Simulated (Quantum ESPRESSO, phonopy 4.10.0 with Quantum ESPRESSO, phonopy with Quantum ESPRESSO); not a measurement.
# MoS2, 2 layers: zone-centre modes from displaced atoms, part 2 of 2

Is this structure of MoS2, 2 layers stable at the zone centre?

Quantum ESPRESSO 7.5; DFT PBEsol+D3(BJ), plane waves, GBRV ultrasoft pseudopotentials (first level; the others are named where they enter).

So far. Step 4 (From forces to phonons, Quantum ESPRESSO PBEsol+D3(BJ) …): The lowest optical mode at Γ lies at 32 cm⁻¹. The 3 lowest optical modes, in which whole layers slide or breathe, lie at 32 and 52 cm⁻¹.

## Step 7: From forces to phonons, Quantum ESPRESSO PBEsol+D2 (own cell)

Level of this step: DFT PBEsol+D2, plane waves, GBRV ultrasoft pseudopotentials (phonopy 4.10.0 with Quantum ESPRESSO).

Contents of phonons.py:

```python
import numpy as np
import phonopy

ph = phonopy.load('phonopy_disp.yaml', produce_fc=False, is_nac=False)
f = np.load('forces.npy')
ph.forces = f - f.mean(axis=1, keepdims=True)
ph.produce_force_constants()
ph.symmetrize_force_constants()
ph.run_qpoints([[0, 0, 0]])
print('THz', np.round(ph.qpoints.frequencies[0], 3))
ph.set_irreps([0, 0, 0], degeneracy_tolerance=0.05)
ph.show_irreps()
```

On the command line:

```console
> python phonons.py
```

Log:

```text
THz [ 0.     0.     0.     0.814  0.814  1.466  8.525  8.525  8.586  8.586
 11.54  11.54  11.545 11.545 12.167 12.329 14.136 14.218]

-------------------------------
  Irreducible representations
-------------------------------
q-point: [0. 0. 0.]
Point group: -3m
Point group at q-point: -3m

Original rotation matrices:

     1         2         3         4         5         6
 --------  --------  --------  --------  --------  --------
  1  0  0  -1  0  0   0 -1  0   0  1  0  -1  1  0   1 -1  0
  0  1  0   0 -1  0   1 -1  0  -1  1  0  -1  0  0   1  0  0
  0  0  1   0  0 -1   0  0  1   0  0 -1   0  0  1   0  0 -1

     7         8         9        10        11        12
 --------  --------  --------  --------  --------  --------
  0  1  0   0 -1  0   1 -1  0  -1  1  0  -1  0  0   1  0  0
  1  0  0  -1  0  0   0 -1  0   0  1  0  -1  1  0   1 -1  0
  0  0 -1   0  0  1   0  0 -1   0  0  1   0  0 -1   0  0  1

Transformation matrix:

 1.000  0.000  0.000
 0.000  1.000  0.000
 0.000  0.000  1.000

Rotation matrices after transformation matrix:

     E         i        C3        S6        C3        S6
 --------  --------  --------  --------  --------  --------
  1  0  0  -1  0  0   0 -1  0   0  1  0  -1  1  0   1 -1  0
  0  1  0   0 -1  0   1 -1  0  -1  1  0  -1  0  0   1  0  0
  0  0  1   0  0 -1   0  0  1   0  0 -1   0  0  1   0  0 -1

    C2'       sgd       C2'       sgd       C2'       sgd
 --------  --------  --------  --------  --------  --------
  0  1  0   0 -1  0   1 -1  0  -1  1  0  -1  0  0   1  0  0
  1  0  0  -1  0  0   0 -1  0   0  1  0  -1  1  0   1 -1  0
  0  0 -1   0  0  1   0  0 -1   0  0  1   0  0 -1   0  0  1

Character table:

  1 (  -0.000): Not found. Try adjusting tolerance value in IRREPS.
    ( 3,   0.0) ( 3, 180.0) ( 0,   0.0) ( 0,   0.0) ( 0,   0.0) ( 0,   0.0)
    ( 1, 180.0) ( 1,   0.0) ( 1, 180.0) ( 1,   0.0) ( 1, 180.0) ( 1,   0.0)

  4 (   0.814): Eg
    ( 2,   0.0) ( 2,   0.0) ( 1, 180.0) ( 1, 180.0) ( 1, 180.0) ( 1, 180.0)
    ( 0,   0.0) ( 0,   0.0) ( 0,   0.0) ( 0,   0.0) ( 0,   0.0) ( 0,   0.0)

  6 (   1.466): A1g
    ( 1,   0.0) ( 1,   0.0) ( 1,   0.0) ( 1,   0.0) ( 1,   0.0) ( 1,   0.0)
    ( 1,   0.0) ( 1,   0.0) ( 1,   0.0) ( 1,   0.0) ( 1,   0.0) ( 1,   0.0)

  7 (   8.525): Eu
    ( 2,   0.0) ( 2, 180.0) ( 1, 180.0) ( 1,   0.0) ( 1, 180.0) ( 1,   0.0)
    ( 0,   0.0) ( 0,   0.0) ( 0,   0.0) ( 0,   0.0) ( 0,   0.0) ( 0,   0.0)

  9 (   8.586): Eg
    ( 2,   0.0) ( 2,   0.0) ( 1, 180.0) ( 1, 180.0) ( 1, 180.0) ( 1, 180.0)
    ( 0,   0.0) ( 0,   0.0) ( 0,   0.0) ( 0,   0.0) ( 0,   0.0) ( 0,   0.0)

 11 (  11.540): Not found. Try adjusting tolerance value in IRREPS.
    ( 4,   0.0) ( 0,   0.0) ( 2, 180.0) ( 0,   0.0) ( 2, 180.0) ( 0,   0.0)
    ( 0,   0.0) ( 0,   0.0) ( 0,   0.0) ( 0,   0.0) ( 0,   0.0) ( 0,   0.0)

 15 (  12.167): A2u
    ( 1,   0.0) ( 1, 180.0) ( 1,   0.0) ( 1, 180.0) ( 1,   0.0) ( 1, 180.0)
    ( 1, 180.0) ( 1,   0.0) ( 1, 180.0) ( 1,   0.0) ( 1, 180.0) ( 1,   0.0)

 16 (  12.329): A1g
    ( 1,   0.0) ( 1,   0.0) ( 1,   0.0) ( 1,   0.0) ( 1,   0.0) ( 1,   0.0)
    ( 1,   0.0) ( 1,   0.0) ( 1,   0.0) ( 1,   0.0) ( 1,   0.0) ( 1,   0.0)

 17 (  14.136): A2u
    ( 1,   0.0) ( 1, 180.0) ( 1,   0.0) ( 1, 180.0) ( 1,   0.0) ( 1, 180.0)
    ( 1, 180.0) ( 1,   0.0) ( 1, 180.0) ( 1,   0.0) ( 1, 180.0) ( 1,   0.0)

 18 (  14.218): A1g
    ( 1,   0.0) ( 1,   0.0) ( 1,   0.0) ( 1,   0.0) ( 1,   0.0) ( 1,   0.0)
    ( 1,   0.0) ( 1,   0.0) ( 1,   0.0) ( 1,   0.0) ( 1,   0.0) ( 1,   0.0)
```

Worked out from the results:

```yaml
highest_optical_zone_centre_mode_no_lo_to_term: 474.3 cm⁻¹
lowest_optical_zone_centre_mode: 27.15 cm⁻¹
```

No LO-TO term; unit eigenvectors of the mass-weighted matrix. Modes at Γ, with each element's share of the kinetic energy:

```csv
mode,frequency (cm⁻¹),Mo %,S %
1,0.0,60,40
2,0.0,60,40
3,0.0,60,40
4,27.1,60,40
5,27.1,60,40
6,48.9,61,39
7,284.4,0,100
8,284.4,0,100
9,286.4,0,100
10,286.4,0,100
11,384.9,40,60
12,384.9,40,60
13,385.1,40,60
14,385.1,40,60
15,405.9,0,100
16,411.2,0,100
17,471.5,40,60
18,474.3,39,61
```

The highest optical mode goes from 478 cm⁻¹ in the first level to 474 cm⁻¹, in a cell 1.9 % larger, which alone would push it that way. The 3 lowest optical modes, in which whole layers slide or breathe, lie at 27 and 49 cm⁻¹.

## Step 8: The two compared: Quantum ESPRESSO PBEsol+D3(BJ) GBRV ultrasoft 40 (own cell) and Quantum ESPRESSO PBEsol+D2 GBRV ultrasoft 40 (own cell)

Modes are matched by rank at each shared wavevector, so modes of unlike symmetry can be paired where their order differs.

Worked out from the results:

```
root-mean-square difference : 4.55 cm⁻¹
largest difference          : 5.5 cm⁻¹
```

The 12 of 15 modes that differ most. Frequencies side by side:

```csv
q (reciprocal lattice),mode,Quantum ESPRESSO PBEsol+D3(BJ) GBRV ultrasoft 40 (own cell) (cm⁻¹),Quantum ESPRESSO PBEsol+D2 GBRV ultrasoft 40 (own cell) (cm⁻¹)
0 0 0,4,32.02,27.15
0 0 0,5,32.02,27.15
0 0 0,7,288.8,284.4
0 0 0,8,288.8,284.4
0 0 0,9,291,286.4
0 0 0,10,291,286.4
0 0 0,11,390.4,384.9
0 0 0,12,390.4,384.9
0 0 0,13,390.6,385.1
0 0 0,14,390.6,385.1
0 0 0,17,476.3,471.5
0 0 0,18,477.7,474.3
```

The largest difference on the solved modes is 5.5 cm⁻¹, 1.2 % of the first level's highest frequency, between 390 and 385 cm⁻¹ as paired by rank.

## Step 9: The ladder

Results and cost are set side by side.

Optical modes at the zone centre, no LO-TO term; the CPU times of displaced-cell rows hold their relaxation where they had one. Levels:

```csv
level,volume (Å³/atom),highest (cm⁻¹),median (cm⁻¹),lowest optical (cm⁻¹),imaginary modes,CPU time (s)
Quantum ESPRESSO PBEsol+D3(BJ) GBRV ultrasoft 40 (own cell),34.01,477.7,390.4,32,0,3775
Quantum ESPRESSO PBEsol+D2 GBRV ultrasoft 40 (own cell),34.66,474.3,384.9,27.1,0,4603
```

The highest mode spans 474.3 to 477.7 cm⁻¹ over the rows.

## Step 10: Summary of results

| Item | Value |
| --- | --- |
| space group after relaxation | P-3m1 |
| highest and lowest optical mode, Quantum ESPRESSO PBEsol+D3(BJ) GBRV ultrasoft 40 (own cell) | 478 and 32 cm⁻¹ |
| highest and lowest optical mode, Quantum ESPRESSO PBEsol+D2 GBRV ultrasoft 40 (own cell) | 474 and 27 cm⁻¹ |
| highest optical zone-centre mode (no LO-TO term) (first level) | 477.7 cm⁻¹ |

What this shows: With Quantum ESPRESSO PBEsol+D3(BJ) the optical modes of MoS2 at the zone centre run from 32 to 478 cm⁻¹, so it is stable at Γ. Each in its own relaxed cell, Quantum ESPRESSO PBEsol+D2 GBRV ultrasoft 40 misses Quantum ESPRESSO PBEsol+D3(BJ) GBRV ultrasoft 40 by 0.95 % of its highest frequency (root mean square). The rigid-layer modes lie at 32 and 52 cm⁻¹ with PBEsol+D3(BJ); 27 and 49 cm⁻¹ with PBEsol+D2. For D2 with PBEsol, pw.x's default scale, that of PBE, was used. Where modes are paired by rank, a crossing of modes can hide larger changes than these shares show. No row of the table has an imaginary mode at the zone centre; other wavevectors were not solved. These are harmonic frequencies at zero temperature: anharmonic shifts and linewidths and thermal expansion are left out. The sheet is repeated along c with vacuum between and no cut of the Coulomb interaction. The slab follows the bulk's usual stacking. Volumes include the vacuum, so their changes are changes of area.

Measured cost of this study's runs, whether or not they are used above (Quantum ESPRESSO, MoS2, 6 atoms, k-mesh 9×9×1), all on 4 threads of Arm Neoverse V2, shared host:

| run | level | supercell | wall time |
| --- | --- | --- | --- |
| relax cell and atoms | PBEsol+D3(BJ) | – | 8.6 min |
| forces on displaced supercells | PBEsol+D3(BJ) | 1×1×1 | 7.1 min |
| forces on displaced supercells | PBEsol+D2 | 1×1×1 | 7.3 min |

[Host names and launcher messages were left out of these logs when they were recorded.]

[Logs are printed without paths, hosts, clocks, repeated set-up lines and the standing remarks that a program may print on its own settings, such as how far it seeks lower states.]

[Hosts, paths, dates, database ids (printed as entryN), source tags and the programs' standing remarks are cut or masked in the printed files.]
